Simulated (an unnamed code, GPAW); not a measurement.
## 1T-PtTe2 5 layers, AA: work function by functional and basis

Wanted: work functions and dipole of 1T-PtTe2 5 layers, AA, with the cost of each level.

Main program and level: GPAW 26.7.0 and the unnamed code; unnamed-code plane waves; layer without images along its normal, relaxation of atoms and in-plane cell, with D3(BJ) dispersion; PAW set soft_1, in the first sound run; inputs show where later runs differ.

**1. Set-up**

The cell holds 15 atoms: 10 Te and 5 Pt. Its edges and angles: a = 4.020 Å, b = 4.020 Å, c = 43.442 Å, α = 90.0°, β = 90.0°, γ = 120.0°. Regions: layer 1: 1T-PtTe2, 3 atoms (2 Te and 1 Pt); layer 2: 1T-PtTe2, 3 atoms (2 Te and 1 Pt); layer 3: 1T-PtTe2, 3 atoms (2 Te and 1 Pt); layer 4: 1T-PtTe2, 3 atoms (2 Te and 1 Pt); layer 5: 1T-PtTe2, 3 atoms (2 Te and 1 Pt). Vacuum lies along c.

As a file:

```cif
data_structure
_symmetry_space_group_name_H-M 'P 1'
_symmetry_Int_Tables_number 1
_cell_length_a 4.0200
_cell_length_b 4.0200
_cell_length_c 43.4416
_cell_angle_alpha 90.000
_cell_angle_beta 90.000
_cell_angle_gamma 120.000
_cell_volume 607.98
loop_
_atom_site_label
_atom_site_type_symbol
_atom_site_fract_x
_atom_site_fract_y
_atom_site_fract_z
_atom_site_occupancy
Te1 Te 0.66667 0.33333 0.20717 1
Pt2 Pt 0.00000 0.00000 0.23535 1
Te3 Te 0.33333 0.66667 0.26353 1
Te4 Te 0.66667 0.33333 0.33950 1
Pt5 Pt 0.00000 0.00000 0.36768 1
Te6 Te 0.33333 0.66667 0.39586 1
Te7 Te 0.66667 0.33333 0.47182 1
Pt8 Pt 0.00000 0.00000 0.50000 1
Te9 Te 0.33333 0.66667 0.52818 1
Te10 Te 0.66667 0.33333 0.60414 1
Pt11 Pt 0.00000 0.00000 0.63232 1
Te12 Te 0.33333 0.66667 0.66050 1
Te13 Te 0.66667 0.33333 0.73647 1
Pt14 Pt 0.00000 0.00000 0.76465 1
Te15 Te 0.33333 0.66667 0.79283 1
```

**2. Relaxation**

The atoms are relaxed first, since the surface dipole, and with it the work function, follows the positions of the outer layers.

Input file input.yaml:

```yaml
crystal:
  lattice:
    - [4.02, 0.0, 0.0]
    - [-2.01, 3.4814221232, 0.0]
    - [0.0, 0.0, 43.4416338808]
  atoms:
    - { symbol: Te, position: [0.6666666667, 0.3333333333, 0.2071745281] }
    - { symbol: Pt, position: [0.0, 0.0, 0.235354025] }
    - { symbol: Te, position: [0.3333333333, 0.6666666667, 0.263533522] }
    - { symbol: Te, position: [0.6666666667, 0.3333333333, 0.3394975156] }
    - { symbol: Pt, position: [0.0, 0.0, 0.3676770125] }
    - { symbol: Te, position: [0.3333333333, 0.6666666667, 0.3958565094] }
    - { symbol: Te, position: [0.6666666667, 0.3333333333, 0.4718205031] }
    - { symbol: Pt, position: [0.0, 0.0, 0.5] }
    - { symbol: Te, position: [0.3333333333, 0.6666666667, 0.5281794969] }
    - { symbol: Te, position: [0.6666666667, 0.3333333333, 0.6041434906] }
    - { symbol: Pt, position: [0.0, 0.0, 0.6323229875] }
    - { symbol: Te, position: [0.3333333333, 0.6666666667, 0.6605024844] }
    - { symbol: Te, position: [0.6666666667, 0.3333333333, 0.736466478] }
    - { symbol: Pt, position: [0.0, 0.0, 0.764645975] }
    - { symbol: Te, position: [0.3333333333, 0.6666666667, 0.7928254719] }
  periodic: [true, true, false]
kpoints:
  mp_grid: { grid: [9, 9, 1] }
hamiltonian:
  xc: pbe
  dispersion: d3bj
  pseudopotentials: { kind: paw, paw: { folder: soft_1 } }
scf:
  occupations: { method: fermi_dirac, width: 0.05 }
relax:
  f_tol: 0.01
  max_steps: 90
  cell: {}
```

On the command line:

```sh
> dft run input.yaml --threads 4 --pin off --max-ram 8192MiB --backend cpu --events-out ev --progress --plain --runs-dir out
```

Numbers of over 12 decimals in the logs are rounded to 6 here.

The program printed:

```text
Warning: crystal.periodic: the lattice vector that does not repeat stood 0.000° off the slab's normal, 43.442 Å along it as the deck builds it. The run solves the slab on a vector along the normal, 74.683 Å long, with every atom where it was (on the deck's vector they left 18.00 Å outside them, and the widest stretch free of ions among them is 3.30 Å). A fractional position that the run reports is one of the run's ce [...]
crystal.periodic: the lattice vector that does not repeat stood 0.000° off the slab's normal, 43.442 Å along it as the deck builds it. The run solves the slab on a vector along the normal, 74.683 Å long, with every atom where it was (on the deck's vector they left 18.00 Å outside them, and the widest stretch free of ions among them is 3.30 Å). A fractional position that the run reports is one of the run's cell, which [...]
Engine: dft, aarch64-unknown-linux-gnu
Pseudopotentials: kind: paw
Pseudopotential: Te, paw, valence charge 16, recommended cutoff 420 eV (normal), soft_1/Te.paw
Pseudopotential: Pt, paw, valence charge 18, recommended cutoff 420 eV (normal), soft_1/Pt.paw
Functional definition: PBE
  parameter kappa = 0.804
  parameter beta = 0.066725
  exchange = pbe_x(kappa = kappa, mu = beta*pi^2/3)
  correlation = pbe_c(beta = beta)
Crystal: 15 atoms, lattice volume = 1045.216 Å³
Basis set: ecut = 420 eV, 20517 PW (Γ), exchange–correlation on 54×54×1000 points (8 copies of the dense FFT grid, shifted against one another)
Bands: 150, of which v1, the nominal top of the filled ones, is band 125 counted from 1 (124 counted from 0)
Symmetry: 12 space group operations
Space group: P-3m1 (ITA 164), of the structure as read, at distance tolerance 1.0e-4 Å
k-points: 12 of 81
Non-local potential: Te, projectors of the file, l = 0: 2, l = 1: 2, l = 2: 2, l = 3: 1
Non-local potential: Pt, projectors of the file, l = 0: 3, l = 1: 2, l = 2: 2, l = 3: 1
PAW form: soft (Blöchl's): semilocal exchange-correlation on the pseudo side does not see the compensation charge
PAW one-centre angular grid: Te, 590 points (default); XC on 64 Gauss nodes
PAW one-centre angular grid: Pt, 590 points (default); XC on 64 Gauss nodes
Initial density: superposition of atomic densities (neutral atoms: chi_scale 0, normalization atom)
Initial wavefunctions: pseudopotential atomic-orbital guess
Functional: x = pbe(κ = 0.804, μ = 0.219515), c = pbe(β = 0.066725)
SCF iter   1: F=—  HF=-132437.083600 eV  |F-HF|=—  |Δ(HF+E_count)|=         —  Δρ=3.39e-2  dr2=1.13e1  ethr=3.10e-3  ⟨swp⟩=13.4  Hψ=10735  notcnv=0  defer=69
preconditioner: auto → LDOS  [insulator: Δε(μ)=0.158 eV  Ē_g=8.937 eV  σ=0.050 eV  W_gap=0.65  n_scr=212 (ndim 8)  ℏωp=12.0 eV  f_vac=0.612  D(μ)=1.69/eV (n_scr^D=12)  ε∞_Penn≈2.8  β→1.0]
SCF iter   2: F=—  HF=-132443.086302 eV  |F-HF|=—  |Δ(HF+E_count)|=    6.00e0  Δρ=4.64e-2  dr2=4.42e1  ethr=3.10e-3  ⟨swp⟩=4.6  Hψ=5033  notcnv=0  defer=135  recentre
SCF iter   3: F=—  HF=-132435.194906 eV  |F-HF|=—  |Δ(HF+E_count)|=    7.89e0  Δρ=9.99e-3  dr2=7.72e-1  ethr=3.10e-3  ⟨swp⟩=4.0  Hψ=4574  notcnv=0  defer=118
SCF iter   4: F=—  HF=-132435.079813 eV  |F-HF|=—  |Δ(HF+E_count)|=   1.15e-1  Δρ=1.34e-3  dr2=3.87e-2  ethr=3.09e-4  ⟨swp⟩=3.2  Hψ=3639  notcnv=0  defer=123
SCF iter   5: F=—  HF=-132435.073113 eV  |F-HF|=—  |Δ(HF+E_count)|=   6.70e-3  Δρ=5.10e-4  dr2=5.37e-3  ethr=1.55e-5  ⟨swp⟩=4.0  Hψ=4283  notcnv=0  defer=123
SCF iter   6: F=—  HF=-132435.072533 eV  |F-HF|=—  |Δ(HF+E_count)|=   5.80e-4  Δρ=1.19e-4  dr2=9.34e-4  ethr=2.15e-6  ⟨swp⟩=3.1  Hψ=2799  notcnv=0  defer=123
SCF iter   7: F=—  HF=-132435.072668 eV  |F-HF|=—  |Δ(HF+E_count)|=   1.35e-4  Δρ=9.72e-5  dr2=2.39e-4  ethr=3.73e-7  ⟨swp⟩=3.0  Hψ=3424  notcnv=0  defer=123
SCF iter   8: F=—  HF=-132435.072639 eV  |F-HF|=—  |Δ(HF+E_count)|=   2.88e-5  Δρ=3.01e-5  dr2=2.97e-5  ethr=9.58e-8  ⟨swp⟩=3.0  Hψ=2974  notcnv=0  defer=123
SCF iter   9: F=—  HF=-132435.072513 eV  |F-HF|=—  |Δ(HF+E_count)|=   1.26e-4  Δρ=8.68e-6  dr2=2.76e-6  ethr=1.19e-8  ⟨swp⟩=3.0  Hψ=2971  notcnv=0  defer=123
SCF iter  10: F=—  HF=-132435.072514 eV  |F-HF|=—  |Δ(HF+E_count)|=   9.19e-7  Δρ=2.67e-6  dr2=2.69e-7  ethr=1.10e-9  ⟨swp⟩=3.9  Hψ=3796  notcnv=0  defer=123
SCF iter  11: F=-132435.072514 eV  HF=-132435.072514 eV  |F-HF|=1.34e-9  |Δ(HF+E_count)|=   7.87e-8  Δρ=1.12e-6  dr2=4.10e-8  ethr=4.00e-11  ⟨swp⟩=7.0  Hψ=7619  notcnv=0
SCF 1 converged in 11 iterations: F = -132435.072514 eV  dr2 = 4.10e-8
  greatest PAW one-centre occupation: 1.000 electrons in one spin orbital (limit 2), on the Pt atom at site 10 (counted from 0), in its partial waves of l = 0
relax step   1: F+E_penalty+E_count = -132435.07251396 eV  Δ(F+E_penalty+E_count) = +0.000e0 eV  max|allowed force component| = 2.078e0 eV/Å  Δτ_max = 0.0000 Å  P = +21.149 N/m  Ω = 1045.216 Å³  fix = [c, alpha, beta]  reactions: c +0.000 N/m  (11 SCF iters, dr2 threshold 1.00e-7 eV, accepted)
Crystal: 15 atoms, lattice volume = 1065.862 Å³
Basis set: ecut = 420 eV, 20829 PW (Γ), exchange–correlation on 54×54×1000 points (8 copies of the dense FFT grid, shifted against one another)
Initial density: handed on by an earlier stage of this run
Initial wavefunctions: those handed on with the density
iter 1 solved again at ethr=1.94e-4 eV; its pass at ethr=3.10e-3 eV (dr2=4.85e-1 eV) is discarded
SCF iter   1: F=—  HF=-132436.666902 eV  |F-HF|=—  |Δ(HF+E_count)|=         —  Δρ=6.16e-3  dr2=5.06e-1  ethr=1.94e-4  ⟨swp⟩=6.5  Hψ=11966  notcnv=0  defer=6
preconditioner: auto → LDOS  [metal: Δε(μ)=0.058 eV  Ē_g=8.424 eV  σ=0.050 eV  W_gap=0.28  n_scr=224 (ndim 8)  ℏωp=11.9 eV  f_vac=0.608  D(μ)=5.90/eV (n_scr^D=22)  β→1.0]
SCF iter   2: F=—  HF=-132436.657064 eV  |F-HF|=—  |Δ(HF+E_count)|=   9.84e-3  Δρ=2.80e-3  dr2=2.21e-1  ethr=1.94e-4  ⟨swp⟩=5.8  Hψ=4872  notcnv=0  defer=35
SCF iter   3: F=—  HF=-132436.621770 eV  |F-HF|=—  |Δ(HF+E_count)|=   3.53e-2  Δρ=1.11e-3  dr2=3.43e-2  ethr=8.84e-5  ⟨swp⟩=4.0  Hψ=3798  notcnv=0  defer=93
SCF iter   4: F=—  HF=-132436.615465 eV  |F-HF|=—  |Δ(HF+E_count)|=   6.31e-3  Δρ=2.17e-4  dr2=9.21e-4  ethr=1.37e-5  ⟨swp⟩=3.0  Hψ=2972  notcnv=0  defer=102
SCF iter   5: F=—  HF=-132436.615284 eV  |F-HF|=—  |Δ(HF+E_count)|=   1.81e-4  Δρ=7.55e-5  dr2=1.78e-4  ethr=3.68e-7  ⟨swp⟩=3.3  Hψ=3753  notcnv=0  defer=102
SCF iter   6: F=—  HF=-132436.615278 eV  |F-HF|=—  |Δ(HF+E_count)|=   5.28e-6  Δρ=2.07e-5  dr2=3.48e-5  ethr=7.11e-8  ⟨swp⟩=2.9  Hψ=2859  notcnv=0  defer=102
SCF iter   7: F=—  HF=-132436.615282 eV  |F-HF|=—  |Δ(HF+E_count)|=   3.09e-6  Δρ=9.81e-6  dr2=4.92e-6  ethr=1.39e-8  ⟨swp⟩=2.9  Hψ=2481  notcnv=0  defer=102
[...]
relax step   8: F+E_penalty+E_count = -132437.34942580 eV  Δ(F+E_penalty+E_count) = -2.930e-2 eV  max|allowed force component| = 1.350e-1 eV/Å  Δτ_max = 0.1950 Å  P = -0.158 N/m  Ω = 1048.410 Å³  energy of the carried Pulay correction = -3.573e-4 eV  fix = [c, alpha, beta]  reactions: c -0.000 N/m  (8 SCF iters, dr2 threshold 4.34e-7 eV, accepted)
relax step   9: F+E_penalty+E_count = -132437.36673106 eV  Δ(F+E_penalty+E_count) = -1.731e-2 eV  max|allowed force component| = 4.491e-2 eV/Å  Δτ_max = 0.1148 Å  P = -0.157 N/m  Ω = 1054.077 Å³  energy of the carried Pulay correction = -9.886e-4 eV  fix = [c, alpha, beta]  reactions: c -0.000 N/m  (8 SCF iters, dr2 threshold 1.14e-6 eV, accepted)
relax step  10: F+E_penalty+E_count = -132437.36777561 eV  Δ(F+E_penalty+E_count) = -1.045e-3 eV  max|allowed force component| = 3.490e-2 eV/Å  Δτ_max = 0.0322 Å  P = +0.076 N/m  Ω = 1052.608 Å³  energy of the carried Pulay correction = -8.252e-4 eV  fix = [c, alpha, beta]  reactions: c +0.000 N/m  (7 SCF iters, dr2 threshold 1.26e-7 eV, accepted)
relax step  11: F+E_penalty+E_count = -132437.36799523 eV  Δ(F+E_penalty+E_count) = -2.196e-4 eV  max|allowed force component| = 2.733e-3 eV/Å  Δτ_max = 0.0094 Å  P = +0.016 N/m  Ω = 1053.648 Å³  energy of the carried Pulay correction = -9.409e-4 eV  fix = [c, alpha, beta]  reactions: c +0.000 N/m  (6 SCF iters, dr2 threshold 7.61e-8 eV, accepted)
Initial wavefunctions: pseudopotential atomic-orbital guess (no wavefunctions were taken with the density)
iter 1 solved again at ethr=4.94e-7 eV; its pass at ethr=3.10e-3 eV (dr2=1.23e-3 eV) is discarded
SCF iter   1: F=—  HF=-132437.364246 eV  |F-HF|=—  |Δ(HF+E_count)|=         —  Δρ=7.54e-5  dr2=1.56e-6  ethr=4.94e-7  ⟨swp⟩=9.2  Hψ=19063  notcnv=0  defer=2
eigensolver tolerance schedule: the retry pair's looser diagonalisation over-reported the residual by 791.86 of it (diagonalisation noise at 0.14 of the residual, at the tolerance the schedule requests for it); recorded, not acted on — ethr = c·dr2/N_el stays at c = 1.0e-1
preconditioner: auto → LDOS  [metal: Δε(μ)=0.050 eV  Ē_g=8.736 eV  σ=0.050 eV  W_gap=0.24  n_scr=212 (ndim 8)  ℏωp=12.0 eV  f_vac=0.643  D(μ)=5.41/eV (n_scr^D=22)  β→1.0]
SCF iter   2: F=—  HF=-132437.368804 eV  |F-HF|=—  |Δ(HF+E_count)|=   4.56e-3  Δρ=3.14e-6  dr2=4.38e-7  ethr=6.23e-10  ⟨swp⟩=6.0  Hψ=7334  notcnv=0  defer=17
SCF iter   3: F=—  HF=-132437.368796 eV  |F-HF|=—  |Δ(HF+E_count)|=   8.72e-6  Δρ=1.48e-6  dr2=5.99e-8  ethr=1.75e-10  ⟨swp⟩=3.0  Hψ=3383  notcnv=0  defer=20
SCF iter   4: F=—  HF=-132437.368804 eV  |F-HF|=—  |Δ(HF+E_count)|=   7.81e-6  Δρ=7.05e-7  dr2=2.28e-8  ethr=2.39e-11  ⟨swp⟩=3.2  Hψ=3485  notcnv=0  defer=22
SCF iter   5: F=—  HF=-132437.368804 eV  |F-HF|=—  |Δ(HF+E_count)|=   3.04e-8  Δρ=3.34e-7  dr2=2.00e-9  ethr=9.12e-12  ⟨swp⟩=2.5  Hψ=2505  notcnv=0  defer=22
SCF iter   6: F=—  HF=-132437.368804 eV  |F-HF|=—  |Δ(HF+E_count)|=   1.65e-7  Δρ=9.26e-8  dr2=1.34e-10  ethr=1.00e-12  ⟨swp⟩=3.0  Hψ=3176  notcnv=0  defer=22
SCF iter   7: F=—  HF=-132437.368804 eV  |F-HF|=—  |Δ(HF+E_count)|=   5.01e-8  Δρ=2.82e-8  dr2=2.00e-11  ethr=1.00e-12  ⟨swp⟩=1.8  Hψ=1943  notcnv=0  defer=22
SCF iter   8: F=-132437.368804 eV  HF=-132437.368804 eV  |F-HF|=4.66e-10  |Δ(HF+E_count)|=   1.41e-8  Δρ=7.71e-9  dr2=1.84e-12  ethr=1.00e-12  ⟨swp⟩=9.2  Hψ=10226  notcnv=0
SCF 12 converged in 8 iterations: F = -132437.368804 eV  dr2 = 1.84e-12
relax step  12: F+E_penalty+E_count = -132437.36880383 eV  Δ(F+E_penalty+E_count) = -8.086e-4 eV  max|allowed force component| = 2.693e-3 eV/Å  Δτ_max = 0.0000 Å  P = -0.003 N/m  Ω = 1053.648 Å³  fix = [c, alpha, beta]  reactions: c -0.000 N/m  stress off target by 3.11e-3 N/m on what of the cell is left free  SCF on the basis re-selected at this cell (its energy is not comparable with the rows above)  (8 SCF iters)
basis re-selected at this cell: Δ(F+E_penalty+E_count) = -8.086e-4 eV, ΔP = -0.019 N/m vs the last step (what re-selecting the basis moved, of the pressure what is left beyond the Pulay correction that the steps carried, after the strain that the cell walked since its last selection, with what the two solves' SCF thresholds leave and, on support functions, any second-order correction that the steps lacked; it is no m [...]
SCF converged after 8 iterations
Free energy (F): -132437.368804 eV
Harris-Foulkes:  -132437.368804 eV  (|F-HF|=4.66e-10)
Internal energy: -132437.326136 eV  (E = F + TS)
E sigma→0 (E₀):  -132437.347470 eV
Entropy (-TS):   -0.042668 eV (-2.845 meV/atom)
Fermi energy:    -4.403880 eV
--- Per-component energies (eV) ---
  E_band       = -8022.494976
  E_kinetic    = 4714.775018
  E_local      = -4115385.309399  (includes V_loc(G=0)·N_el)
  E_nonlocal   = 1670.338902
  E_hartree    = 2054450.679265
  E_xc         = -2392.734337
  E_vxc        = -2384.852259  (∫ρ·V_xc dr)
  E_paw        = -94126.880876  (= ΣΔE_a)
  E_vpaw       = -5538.813424  (= ΣTr[D̂ρ^β])
  E_aug_tail   = 0.006224  (compensation charges beyond the density's cutoff)
  E_ewald      = 2018639.568167
  E_disp       = -7.769098  (pairwise vdW)
  E_smearing   = -0.042668  (= −TS)
  E_closure    = 0.000000  (closes the sum)
  Σ components = -132437.368804   (vs F -132437.368804, Δ=0.00e0)
--- Forces (eV/Å), atoms counted from 1 ---
  atom   1  Te     0.00000000    -0.00000000    -0.00002994
  atom   2  Pt     0.00000000     0.00000000    -0.00117115
  atom   3  Te    -0.00000000    -0.00000000     0.00269302
  atom   4  Te    -0.00000000     0.00000000     0.00113475
  atom   5  Pt     0.00000000     0.00000000    -0.00247946
  atom   6  Te     0.00000000     0.00000000     0.00189178
  atom   7  Te     0.00000000    -0.00000000     0.00019001
  atom   8  Pt     0.00000000     0.00000000     0.00000000
  atom   9  Te    -0.00000000     0.00000000    -0.00019001
  atom  10  Te     0.00000000     0.00000000    -0.00189178
  atom  11  Pt     0.00000000    -0.00000000     0.00247946
  atom  12  Te    -0.00000000    -0.00000000    -0.00113475
  atom  13  Te    -0.00000000     0.00000000    -0.00269302
  atom  14  Pt     0.00000000    -0.00000000     0.00117115
  atom  15  Te     0.00000000     0.00000000     0.00002994
  max |Σ_I F_I| component: 1.39e-17 eV/Å
--- 2D stress c σ (N/m, compression-positive) ---
       -0.003106      -0.000000       0.000000
        0.000000      -0.003106       0.000000
        0.000000       0.000000      -0.000000
  P = ½ c Tr σ = -0.0031 N/m
--- Relaxed structure (11 steps of the walk, 11 accepted, 1 SCFs on fresh bases) ---
  F+E_penalty+E_count = -132437.36880383 eV   max|allowed force component| = 2.693e-3 eV/Å   (the final SCF, on the basis selected at the relaxed cell)
  cell:  # Å, volume = 1053.6480 Å³
    - [4.036183, 0, 0]
    - [-2.018091, 3.495437, 0]
    - [0, 0, 74.683268]
  atoms:
    - { symbol: Te, position: [0.666667, 0.333333, 0.135248] }
    - { symbol: Pt, position: [6.743667965252387e-18, 1.3487335930504776e-17, 0.153889] }
    - { symbol: Te, position: [0.333333, 0.666667, 0.171942] }
    - { symbol: Te, position: [0.666667, 0.333333, 0.204099] }
    - { symbol: Pt, position: [3.3751915918536124e-18, 6.750383183707227e-18, 0.222373] }
    - { symbol: Te, position: [0.333333, 0.666667, 0.240755] }
    - { symbol: Te, position: [0.666667, 0.333333, 0.272495] }
    - { symbol: Pt, position: [0, 0, 0.290839] }
    - { symbol: Te, position: [0.333333, 0.666667, 0.309183] }
    - { symbol: Te, position: [0.666667, 0.333333, 0.340923] }
    - { symbol: Pt, position: [-3.3751915918536124e-18, -6.750383183707226e-18, 0.359306] }
    - { symbol: Te, position: [0.333333, 0.666667, 0.377579] }
    - { symbol: Te, position: [0.666667, 0.333333, 0.409736] }
    - { symbol: Pt, position: [-6.743667965252391e-18, -1.3487335930504773e-17, 0.427789] }
    - { symbol: Te, position: [0.333333, 0.666667, 0.446430] }
```

Wall time 12 min (4 threads of Arm Neoverse N1, shared host); peak memory 3.6 GiB; 46 min of CPU time.

Step by step:

```
step  energy less that of the first step (eV)  largest force component (eV/Å)  volume (Å³)
   1                                   0.0000                          2.0781      1045.22
   2                                  -1.5428                          0.4800      1065.86
   3                                  -1.8575                          0.1707      1030.62
   4                                  -1.9660                          0.1199      1028.89
   5                                  -2.0777                          0.1015      1034.02
   6                                  -2.1731                          0.0798      1038.26
   7                                  -2.2476                          0.0834      1042.81
   8                                  -2.2769                          0.1350      1048.41
   9                                  -2.2942                          0.0449      1054.08
  10                                  -2.2953                          0.0349      1052.61
  11                                  -2.2955                          0.0027      1053.65
 12*                                  -2.2963                          0.0027      1053.65
```

Relaxation steps marked * repeat the geometry before them on a plane-wave basis chosen anew for their cell, so energy and pressure can jump there.

The run keeps the 12 symmetry operations that it works with, so distortions that break them were not tested.

```
cell as run  before  after  change
      a (Å)   4.020  4.036  +0.4 %
      b (Å)   4.020  4.036  +0.4 %
```

The atoms that moved most (Å, along periodic axes as changes of fractional coordinates times the final cell, across vacuum about the mean position):

```csv
atom,dx,dy,dz,length
Te3,0.000,0.000,1.393,1.393
Te13,0.000,0.000,-1.393,1.393
Pt14,0.000,0.000,-1.269,1.269
Pt2,0.000,0.000,1.269,1.269
Te1,0.000,0.000,1.101,1.101
Te15,0.000,0.000,-1.101,1.101
Te6,0.000,0.000,0.784,0.784
Te10,0.000,0.000,-0.784,0.784
```

Numbers from this step:

```
free energy         : -132437.3688 eV
smearing term TS    : 0.04267 eV
symmetry operations : 12
```

The relaxation lowered the energy of the cell by 2.30 eV.

[end of part 1 of 3]

[Logs are printed without paths, hosts, clocks, repeated set-up lines and the standing remarks that a program may print on its own settings, such as how far it seeks lower states.]

[Hosts, paths, dates, database ids (printed as entryN), source tags and the programs' standing remarks are cut or masked in the printed files.]
